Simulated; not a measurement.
# The F-CC-F chair bilayer (AA) under a gate, part 2 of 3

How does the F-CC-F chair bilayer (AA) take up charge from its gate?

Plane-wave DFT, PBE-D3(BJ), built-in PAW.

So far. Step 2 (Relaxation): The lattice constant a goes from 2.508 to 2.598 Å.

### Step 3. Gated layer, added electrons 0, start network

The slab is cut off from its images along the normal. A charged sheet stands for each gate, the layer takes the opposite charge, and a barrier ahead of the sheet keeps electrons from leaking to it. The uncharged case sets the zero; a dense mesh is needed because few carriers fill a small part of the zone.

The cell differs from the one that the last finished run ended in (c 49.033 → 48.174 Å).

The input, input.yaml:

```yaml
crystal:
  lattice:
    - [2.5978510618, 0.0, 0.0]
    - [-1.2989255309, 2.2498050148, 0.0]
    - [0.0, 0.0, 48.1736018783]
  atoms:
    - { symbol: F, position: [0.6666666667, 0.3333333333, 0.4047860081] }
    - { symbol: C, position: [0.6666666667, 0.3333333333, 0.4332547283] }
    - { symbol: C, position: [0.3333333333, 0.6666666667, 0.4434710803] }
    - { symbol: F, position: [0.3333333333, 0.6666666667, 0.4719334572] }
    - { symbol: F, position: [0.6666666667, 0.3333333333, 0.5280665428] }
    - { symbol: C, position: [0.6666666667, 0.3333333333, 0.5565289197] }
    - { symbol: C, position: [0.3333333333, 0.6666666667, 0.5667452717] }
    - { symbol: F, position: [0.3333333333, 0.6666666667, 0.5952139919] }
  periodic: [true, true, false]
  symmetry: { detect: true }
kpoints:
  mp_grid: { grid: [66, 66, 1] }
  band_path:
    path: [[0, 0, 0], [0.5, 0, 0], [0.33333333, 0.33333333, 0], [0, 0, 0]]
    npoints: 16
hamiltonian:
  xc: pbe
  dispersion: d3bj
scf:
  occupations: { method: fermi_dirac, width: 0.02585 }
  convergence: { dr2_threshold: 1.0e-10 }
output:
  forces: true
  eigenvalues: true
  dos: { projected: true, e_range: [-3, 3], de: 0.01 }
  write_potential: true
  write_density: true
  volumetric_format: npy
  elf: true
external_charges:
  - { charge: 0, barrier: 10, axis: 3, height: 32.174, sigma: 0.25 }
```

On the command line:

```
> dft run input.yaml --threads 4 --pin off --max-ram 16384MiB --backend cpu --events-out ev --progress --plain --runs-dir out
```

Numbers of over 12 decimals in the logs are rounded to 6 here.

Output:

```text
[...]
Crystal: 8 atoms, lattice volume = 281.558 Å³
Basis set: ecut = 420 eV, 5651 PW (Γ), exchange–correlation on 36×36×648 points (8 copies of the dense FFT grid, shifted against one another)
Bands: 30, of which v1, the nominal top of the filled ones, is band 22 counted from 1 (21 counted from 0)
Symmetry: 6 space group operations
k-points: 397 of 4356 (time reversal used)
[...]
SCF iter   1: F=—  HF=-4233.270823 eV  |F-HF|=—  |Δ(HF+E_count)|=         —  Δρ=4.54e-3  dr2=2.33e-2  ethr=1.77e-3  ⟨swp⟩=12.8  Hψ=97990  notcnv=0  defer=108
[...]
SCF iter  11: F=-4233.268668 eV  HF=-4233.268668 eV  |F-HF|=2.76e-10  |Δ(HF+E_count)|=  2.83e-10  Δρ=1.16e-7  dr2=4.28e-11  ethr=1.00e-12  ⟨swp⟩=24.1  Hψ=111347  notcnv=0
SCF 1 converged in 11 iterations: F = -4233.268668 eV  dr2 = 4.28e-11
  Residual-converged pass: ⟨swp⟩=1.0  Hψ=13507  notcnv=0  max |occ|·‖R‖ = 7.1e-9 eV (tolerance 1.0e-8 eV)  dr2=4.28e-11  dr2_onsite=1.38e-12  max |Δocc| = 0.0e0
[...]
NSCF: frozen V_eff on 49 k-points
[...]
SCF converged after 11 iterations
Free energy (F): -4233.268668 eV
[...]
Internal energy: -4233.268668 eV  (E = F + TS)
E sigma→0 (E₀):  -4233.268668 eV
Fermi energy:    -6.124924 eV
[...]
--- Forces (eV/Å), atoms and charges each counted from 1 ---
  atom   1  F      0.00000000     0.00000000     0.00001085
  atom   2  C      0.00000000     0.00000000    -0.00004101
  atom   3  C      0.00000000    -0.00000000     0.00004261
  atom   4  F      0.00000000     0.00000000    -0.00003331
  atom   5  F      0.00000000     0.00000000     0.00003345
  atom   6  C      0.00000000     0.00000000    -0.00004412
  atom   7  C      0.00000000    -0.00000000     0.00005079
  atom   8  F      0.00000000     0.00000000    -0.00009303
  external charge   1     0.00000000     0.00000000     0.00007672
  max |Σ_I F_I| component, the external charges' with the atoms': 2.95e-6 eV/Å
--- Band table (eV; the first three rows and the last of 397) ---
  k-point 0: bands = [... 18 lower, -7.6986, -7.6986, -7.6927, -7.6927, -4.6024, -4.3309, -0.2932, -0.2932, ... 4 higher]
  k-point 1: bands = [... 18 lower, -7.7159, -7.7100, -7.7046, -7.6987, -4.5881, -4.3164, -0.2913, -0.2875, ... 4 higher]
  k-point 2: bands = [... 18 lower, -7.7672, -7.7608, -7.7225, -7.7162, -4.5463, -4.2741, -0.2873, -0.2806, ... 4 higher]
  k-point 396: bands = [... 18 lower, -11.3287, -11.3287, -10.7331, -10.6636, 1.2291, 1.2292, 1.2862, 1.2863, ... 4 higher]
```

Wall time 2.6 min (4 threads of Arm Neoverse V1, shared host); peak memory 2.4 GiB; 10 min of CPU time.

This step gave:

```
gap along the path                                                                  : 3.090 eV
smallest direct gap along the path                                                  : 3.090 eV
gap, the smaller of path and mesh                                                   : 3.090 eV
potential beyond the upper barrier and gate, less the barrier, from the Fermi level : 6.124 eV
```

Running mean over a fixed 2.5 Å (it still follows the layers) of the planar mean; beyond a gate it holds the 10 eV model barrier. Electron's electrostatic potential energy less the Fermi level against z:

z (Å), electron's electrostatic potential energy less the Fermi level (eV) and a bar from the least value:
```
        4        6.1 ###################
        5        6.1 ###################
        6        6.1 ###################
        7        6.1 ###################
        8        6.1 ###################
        9        6.1 ###################
       10        6.1 ###################
       11        6.1 ###################
       12        6.1 ###################
       13        6.1 ###################
       14        6.1 ###################
       15        6.1 ###################
       16        6.1 ###################
       17        6.1 ###################
       18        5.0 #################
       19        0.8 #############
       20       -7.4 ###
       21      -10.4 
       22       -9.5 #
       23       -0.4 ###########
       24        2.6 ###############
       25        0.5 ############
       26       -8.0 ###
       27      -10.3 
       28       -9.0 ##
       29        0.0 ############
       30        4.3 #################
       31        6.7 ###################
       32       10.4 ########################
       33       14.4 ############################
       34       16.1 ##############################
       35       16.1 ##############################
       36       16.1 ##############################
       37       16.1 ##############################
       38       16.1 ##############################
       39       16.1 ##############################
       40       16.1 ##############################
       41       16.1 ##############################
       42       16.1 ##############################
       43       16.1 ##############################
       44       16.1 ##############################
```

The density of states by energy, zero at the Fermi level of the run, which the smearing sets inside the gap; read off at these points:

```csv
energy (eV),density of states (states/eV a cell)
-3.0,4.25
-2.8,2.29
-2.6,1.75
-2.4,1.42
-2.2,1.19
-2.0,1.01
-1.8,0.865
-1.6,0.738
-1.4,0
-1.2,0
-1.0,0
-0.8,0
-0.6,0
-0.4,0
-0.2,0
0.0,0
0.2,0
0.4,0
0.6,0
0.8,0
1.0,0
1.2,0
1.4,0
1.6,0.125
1.8,0.224
2.0,0.306
2.2,0.358
2.4,0.416
2.6,0.482
2.8,0.564
3.0,0.661
```

Projected DOS per atom over height of the atomic layer and energy from the Fermi level. Layers: F C C F F C C F from below.

Ten even steps from '_' (0.000 states/eV) to '@' (0.455 states/eV), each cell a mean:
```
..::::....::::..
__....____....__
__....____....__
__....____....__
________________
________________
________________
________________
________________
________________
________________
________________
________________
________________
________________
________________
________________
::::::::::::::::
::::::::::::::::
----------------
++----++++----++
@@++++@@@@++++@@
```
Columns: height of the atomic layer (Å) from 19.5 to 28.7 (not evenly spaced); rows upwards: energy from the Fermi level (eV) from -2.98 to 2.97.

Electronic bands along the path, in eV, zero at the Fermi level of the run, which the smearing sets inside the gap:

```csv
point,band 19,band 20,band 21,band 22,band 23,band 24,band 25,band 26
Γ,-1.57,-1.57,-1.57,-1.57,1.52,1.79,5.83,5.83
halfway,-4.06,-4.02,-2.48,-2.46,3.20,3.35,6.20,6.36
M,-5.16,-5.13,-3.01,-2.99,3.87,3.90,7.19,7.20
halfway,-5.31,-5.25,-3.78,-3.75,5.80,5.84,7.51,7.68
K,-5.20,-5.20,-4.61,-4.54,7.35,7.35,7.41,7.41
halfway,-4.08,-4.06,-3.11,-3.08,4.02,4.19,7.24,7.31
Γ,-1.57,-1.57,-1.57,-1.57,1.52,1.79,5.83,5.83
```

ELF in the ca plane at fractional y = 0.333, with atoms of F and C within 0.2 Å of it. It is the smooth field of the valence electrons, not physical close to the nuclei.

Ten even steps from '0' (0.00) to '9' (0.83), each cell a mean:
```
00000000000000000169985599511320004998558961
00000000000000000279887446410000016988854651
00000000000000000279678404400000016976941341
00000000000000000279987568510110016998755761
00000000000000000158973599512441004897459961
00000000000000000012321378525874000232137852
00000000000000000000000267436984000000026752
00000000000000000024531488524773001453138862
```
Columns run along c (16.0 Å, from fractional 0.25 to 0.59 of the cell), rows up along a (2.6 Å). Atoms in or near the plane, at fractional coordinates: F at (0.40, 0.67), C at (0.43, 0.67), F at (0.53, 0.67), C at (0.56, 0.67).

Valence density in the ca plane at fractional y = 0.333, with atoms of F and C within 0.2 Å of it. It is the smooth field of the valence electrons, not physical close to the nuclei.

Values in units of 1e0 e/Å³, 5 rows by 16 columns, each cell a mean:
```
0.0 0.0 0.0 0.0 0.0 0.0 0.2 3.0 1.1 0.8 0.1 0.0 0.4 3.0 1.2 0.6
0.0 0.0 0.0 0.0 0.0 0.0 0.4 7.7 1.8 0.9 0.1 0.0 0.9 7.7 1.7 0.6
0.0 0.0 0.0 0.0 0.0 0.0 0.2 2.6 1.1 0.8 0.2 0.1 0.3 2.6 1.1 0.6
0.0 0.0 0.0 0.0 0.0 0.0 0.0 0.2 0.4 0.6 0.6 0.2 0.1 0.2 0.4 0.5
0.0 0.0 0.0 0.0 0.0 0.0 0.0 0.2 0.4 0.6 0.5 0.1 0.1 0.2 0.4 0.5
```
Columns run along c (16.0 Å, from fractional 0.25 to 0.59 of the cell), rows up along a (2.6 Å). Atoms in or near the plane, at fractional coordinates: F at (0.40, 0.67), C at (0.43, 0.67), F at (0.53, 0.67), C at (0.56, 0.67).

Electrostatic potential energy in the ca plane at fractional y = 0.333, with atoms of F and C within 0.2 Å of it. With pseudopotentials it is smooth inside the atoms' cores, unlike the true potential.

Ten even steps from '0' (-56 eV) to '9' (0 eV), each cell a mean:
```
99999999999999999997567546889999999855764578
99999999999999999993114102789999999411410168
99999999999999999982002001789999998300300068
99999999999999999994225203789999999522520278
99999999999999999998778656889999999977865678
99999999999999999999998877788899999999987778
99999999999999999999999877788899999999988778
99999999999999999999998877789999999999887778
```
Columns run along c (16.0 Å, from fractional 0.25 to 0.59 of the cell; values clipped at the 3rd and 97th percentile), rows up along a (2.6 Å). Atoms in or near the plane, at fractional coordinates: F at (0.40, 0.67), C at (0.43, 0.67), F at (0.53, 0.67), C at (0.56, 0.67).

The gap, the smaller of path and mesh, is 3.090 eV.

### Step 4. Gated layer, added electrons 1×10¹³ per cm², start atoms

Edit input.yaml of step 3 so:

```diff
@@ -16,7 +16,5 @@
   symmetry: { detect: true }
+total_charge: -0.005845
 kpoints:
   mp_grid: { grid: [66, 66, 1] }
-  band_path:
-    path: [[0, 0, 0], [0.5, 0, 0], [0.33333333, 0.33333333, 0], [0, 0, 0]]
-    npoints: 16
 hamiltonian:
@@ -30,3 +28,2 @@
   eigenvalues: true
-  dos: { projected: true, e_range: [-3, 3], de: 0.01 }
   write_potential: true
@@ -34,4 +31,4 @@
   volumetric_format: npy
-  elf: true
 external_charges:
   - { charge: 0, barrier: 10, axis: 3, height: 32.174, sigma: 0.25 }
+  - { charge: 0.005845, axis: 3, height: 33.674, sigma: 0.5 }
```

Output:

```text
[...]
Crystal: 8 atoms, lattice volume = 281.558 Å³
Basis set: ecut = 420 eV, 5651 PW (Γ), exchange–correlation on 36×36×648 points (8 copies of the dense FFT grid, shifted against one another)
Bands: 31, of which v1, the nominal top of the filled ones, is band 22 counted from 1 (21 counted from 0)
Symmetry: 6 space group operations
k-points: 397 of 4356 (time reversal used)
[...]
SCF iter   1: F=—  HF=-4234.745665 eV  |F-HF|=—  |Δ(HF+E_count)|=         —  Δρ=6.37e-2  dr2=5.18e0  ethr=3.10e-3  ⟨swp⟩=11.8  Hψ=92464  notcnv=0
[...]
SCF iter  14: F=-4233.292972 eV  HF=-4233.292972 eV  |F-HF|=7.19e-11  |Δ(HF+E_count)|=  9.17e-10  Δρ=7.81e-8  dr2=1.86e-11  ethr=1.00e-12  ⟨swp⟩=25.0  Hψ=118933  notcnv=0
SCF 1 converged in 14 iterations: F = -4233.292972 eV  dr2 = 1.86e-11
[...]
SCF converged after 14 iterations
Free energy (F): -4233.292972 eV
[...]
Internal energy: -4233.292754 eV  (E = F + TS)
E sigma→0 (E₀):  -4233.292863 eV
Entropy (-TS):   -0.000218 eV (-0.027 meV/atom)
Fermi energy:    -4.146684 eV
[...]
--- Forces (eV/Å), atoms and charges each counted from 1 ---
  atom   1  F      0.00000000     0.00000000    -0.00187852
  atom   2  C      0.00000000     0.00000000     0.00896617
  atom   3  C      0.00000000    -0.00000000    -0.02576182
  atom   4  F      0.00000000     0.00000000     0.01890036
  atom   5  F     -0.00000000    -0.00000000     0.01001851
  atom   6  C      0.00000000     0.00000000     0.00939362
  atom   7  C      0.00000000    -0.00000000    -0.08409750
  atom   8  F      0.00000000     0.00000000     0.06489335
  external charge   1     0.00000000     0.00000000     0.00009716
  external charge   2     0.00000000     0.00000000    -0.00052838
  max |Σ_I F_I| component, the external charges' with the atoms': 2.93e-6 eV/Å
--- Band table (eV; the first three rows and the last of 397) ---
  k-point 0: bands = [... 18 lower, -7.3321, -7.3321, -7.1982, -7.1982, -4.1910, -3.8875, 0.0766, 0.0766, ... 5 higher]
  k-point 1: bands = [... 18 lower, -7.3495, -7.3382, -7.2156, -7.2043, -4.1767, -3.8730, 0.0791, 0.0924, ... 5 higher]
  k-point 2: bands = [... 18 lower, -7.4007, -7.3560, -7.2667, -7.2220, -4.1350, -3.8308, 0.0862, 0.1398, ... 5 higher]
  k-point 396: bands = [... 18 lower, -10.8709, -10.8531, -10.3496, -10.1951, 1.5977, 1.6286, 1.7558, 1.7641, ... 5 higher]
```

Wall time 2.7 min (4 threads); peak memory 2.4 GiB; 11 min of CPU time.

This step gave:

* energy at zero smearing: -4233.2929 eV
* potential beyond the upper barrier and gate, less the barrier, from the Fermi level: 3.642 eV

Force by atom:

```csv
atom,x (eV/Å),y (eV/Å),z (eV/Å),size
F1,0.0000,0.0000,-0.0019,0.0019
C2,0.0000,0.0000,0.0090,0.0090
C3,0.0000,0.0000,-0.0258,0.0258
F4,0.0000,0.0000,0.0189,0.0189
F5,0.0000,0.0000,0.0100,0.0100
C6,0.0000,0.0000,0.0094,0.0094
C7,0.0000,0.0000,-0.0841,0.0841
F8,0.0000,0.0000,0.0649,0.0649
```

Against the uncharged case this takes +2.48 V.

### Step 5. Gated layer, added electrons 3×10¹³ per cm², start atoms

Edit input.yaml of step 4 so:

```diff
@@ -16,3 +16,3 @@
   symmetry: { detect: true }
-total_charge: -0.005845
+total_charge: -0.017534
 kpoints:
@@ -33,2 +33,2 @@
   - { charge: 0, barrier: 10, axis: 3, height: 32.174, sigma: 0.25 }
-  - { charge: 0.005845, axis: 3, height: 33.674, sigma: 0.5 }
+  - { charge: 0.017534, axis: 3, height: 33.674, sigma: 0.5 }
```

Output:

```text
[...]
Crystal: 8 atoms, lattice volume = 281.558 Å³
Basis set: ecut = 420 eV, 5651 PW (Γ), exchange–correlation on 36×36×648 points (8 copies of the dense FFT grid, shifted against one another)
Bands: 31, of which v1, the nominal top of the filled ones, is band 22 counted from 1 (21 counted from 0)
Symmetry: 6 space group operations
k-points: 397 of 4356 (time reversal used)
[...]
--- Band table (eV; the first three rows and the last of 397) ---
  k-point 0: bands = [... 18 lower, -6.5316, -6.5316, -6.2844, -6.2844, -3.3785, -3.0011, 0.7708, 0.8871, ... 5 higher]
  k-point 1: bands = [... 18 lower, -6.5490, -6.5377, -6.3017, -6.2904, -3.3642, -2.9866, 0.7751, 0.8928, ... 5 higher]
  k-point 2: bands = [... 18 lower, -6.6004, -6.5555, -6.3528, -6.3082, -3.3225, -2.9445, 0.7869, 0.9109, ... 5 higher]
  k-point 396: bands = [... 18 lower, -9.9668, -9.9414, -9.5600, -9.2864, 2.3666, 2.4527, 2.6644, 2.6770, ... 5 higher]
[key lines of the parts left out:]
SCF converged after 13 iterations
Free energy (F): -4233.325994 eV
Fermi energy:    -3.237631 eV
```

Run time: 3 min. Hardware: 4 threads; peak memory 2.4 GiB.

Against the uncharged case this takes +4.31 V.

### Step 6. Gated layer, added electrons 6×10¹³ per cm², start atoms

Edit input.yaml of step 5 so:

```diff
@@ -16,3 +16,3 @@
   symmetry: { detect: true }
-total_charge: -0.017534
+total_charge: -0.035068
 kpoints:
@@ -33,2 +33,2 @@
   - { charge: 0, barrier: 10, axis: 3, height: 32.174, sigma: 0.25 }
-  - { charge: 0.017534, axis: 3, height: 33.674, sigma: 0.5 }
+  - { charge: 0.035068, axis: 3, height: 33.674, sigma: 0.5 }
```

Output:

```text
[...]
Crystal: 8 atoms, lattice volume = 281.558 Å³
Basis set: ecut = 420 eV, 5651 PW (Γ), exchange–correlation on 36×36×648 points (8 copies of the dense FFT grid, shifted against one another)
Bands: 31, of which v1, the nominal top of the filled ones, is band 22 counted from 1 (21 counted from 0)
Symmetry: 6 space group operations
k-points: 397 of 4356 (time reversal used)
[...]
--- Band table (eV; the first three rows and the last of 397) ---
  k-point 0: bands = [... 18 lower, -5.3072, -5.3072, -4.9704, -4.9704, -2.1724, -1.7028, 1.0130, 2.1255, ... 5 higher]
  k-point 1: bands = [... 18 lower, -5.3247, -5.3133, -4.9877, -4.9764, -2.1582, -1.6884, 1.0199, 2.1289, ... 5 higher]
  k-point 2: bands = [... 18 lower, -5.3764, -5.3314, -5.0389, -4.9942, -2.1169, -1.6464, 1.0402, 2.1387, ... 5 higher]
  k-point 396: bands = [... 18 lower, -8.6564, -8.6278, -8.3540, -7.9743, 3.5405, 3.7038, 3.9764, 3.9908, ... 5 higher]
[key lines of the parts left out:]
SCF converged after 14 iterations
Free energy (F): -4233.338505 eV
Fermi energy:    -1.907348 eV
```

The job ended after 2.9 min (4 threads; peak memory 2.4 GiB).

Against the uncharged case this takes +6.95 V.

### Step 7. Gated layer, added electrons 10×10¹³ per cm², start atoms

Edit input.yaml of step 6 so:

```diff
@@ -16,3 +16,3 @@
   symmetry: { detect: true }
-total_charge: -0.035068
+total_charge: -0.058447
 kpoints:
@@ -33,2 +33,2 @@
   - { charge: 0, barrier: 10, axis: 3, height: 32.174, sigma: 0.25 }
-  - { charge: 0.035068, axis: 3, height: 33.674, sigma: 0.5 }
+  - { charge: 0.058447, axis: 3, height: 33.674, sigma: 0.5 }
```

Output:

```text
[...]
Crystal: 8 atoms, lattice volume = 281.558 Å³
Basis set: ecut = 420 eV, 5651 PW (Γ), exchange–correlation on 36×36×648 points (8 copies of the dense FFT grid, shifted against one another)
Bands: 31, of which v1, the nominal top of the filled ones, is band 22 counted from 1 (21 counted from 0)
Symmetry: 6 space group operations
k-points: 397 of 4356 (time reversal used)
[...]
--- Band table (eV; the first three rows and the last of 397) ---
  k-point 0: bands = [... 18 lower, -3.7423, -3.7423, -3.3535, -3.3535, -0.6763, -0.0985, 1.2769, 3.7052, ... 5 higher]
  k-point 1: bands = [... 18 lower, -3.7600, -3.7485, -3.3709, -3.3596, -0.6626, -0.0842, 1.2843, 3.7084, ... 5 higher]
  k-point 2: bands = [... 18 lower, -3.8119, -3.7667, -3.4220, -3.3773, -0.6226, -0.0424, 1.3066, 3.7175, ... 5 higher]
  k-point 396: bands = [... 18 lower, -7.0391, -7.0117, -6.8076, -6.3576, 5.0425, 5.2940, 5.5933, 5.6071, ... 5 higher]
[key lines of the parts left out:]
SCF converged after 15 iterations
Free energy (F): -4233.289649 eV
Fermi energy:    -0.270742 eV
```

Run time: 3.1 min. Hardware: 4 threads; peak memory 2.4 GiB.

Against the uncharged case this takes +10.21 V.

### Step 8. Gated layer, added electrons -1×10¹³ per cm², start atoms

Edit input.yaml of step 7 so:

```diff
@@ -16,3 +16,3 @@
   symmetry: { detect: true }
-total_charge: -0.058447
+total_charge: 0.005845
 kpoints:
@@ -33,2 +33,2 @@
   - { charge: 0, barrier: 10, axis: 3, height: 32.174, sigma: 0.25 }
-  - { charge: 0.058447, axis: 3, height: 33.674, sigma: 0.5 }
+  - { charge: -0.005845, axis: 3, height: 33.674, sigma: 0.5 }
```

Output:

```text
[...]
Crystal: 8 atoms, lattice volume = 281.558 Å³
Basis set: ecut = 420 eV, 5651 PW (Γ), exchange–correlation on 36×36×648 points (8 copies of the dense FFT grid, shifted against one another)
Bands: 30, of which v1, the nominal top of the filled ones, is band 22 counted from 1 (21 counted from 0)
Symmetry: 6 space group operations
k-points: 397 of 4356 (time reversal used)
[...]
--- Band table (eV; the first three rows and the last of 397) ---
  k-point 0: bands = [... 18 lower, -8.1608, -8.1608, -8.0991, -8.0991, -5.0376, -4.7572, -0.7568, -0.7568, ... 4 higher]
  k-point 1: bands = [... 18 lower, -8.1781, -8.1668, -8.1164, -8.1052, -5.0234, -4.7427, -0.7561, -0.7410, ... 4 higher]
  k-point 2: bands = [... 18 lower, -8.2291, -8.1845, -8.1673, -8.1228, -4.9815, -4.7004, -0.7530, -0.6936, ... 4 higher]
  k-point 396: bands = [... 18 lower, -11.7646, -11.7203, -11.1763, -11.0784, 0.7792, 0.7849, 0.8560, 0.8810, ... 4 higher]
[key lines of the parts left out:]
SCF converged after 14 iterations
Free energy (F): -4233.221539 eV
Fermi energy:    -8.089896 eV
```

Run time: 2.9 min. Hardware: 4 threads; peak memory 2.4 GiB; 12 min of CPU time.

Against the uncharged case this takes -2.43 V.

[end of part 2 of 3]

[Logs are printed without paths, hosts, clocks, repeated set-up lines and the standing remarks that a program may print on its own settings, such as how far it seeks lower states.]

[Hosts, paths, dates, database ids (printed as entryN), source tags and the programs' standing remarks are cut or masked in the printed files.]

[Maps of the electrostatic potential energy from the program leave out the sawtooth potential of an applied field or a dipole correction, so their vacuum need not be flat; planar profiles and work functions include it.]
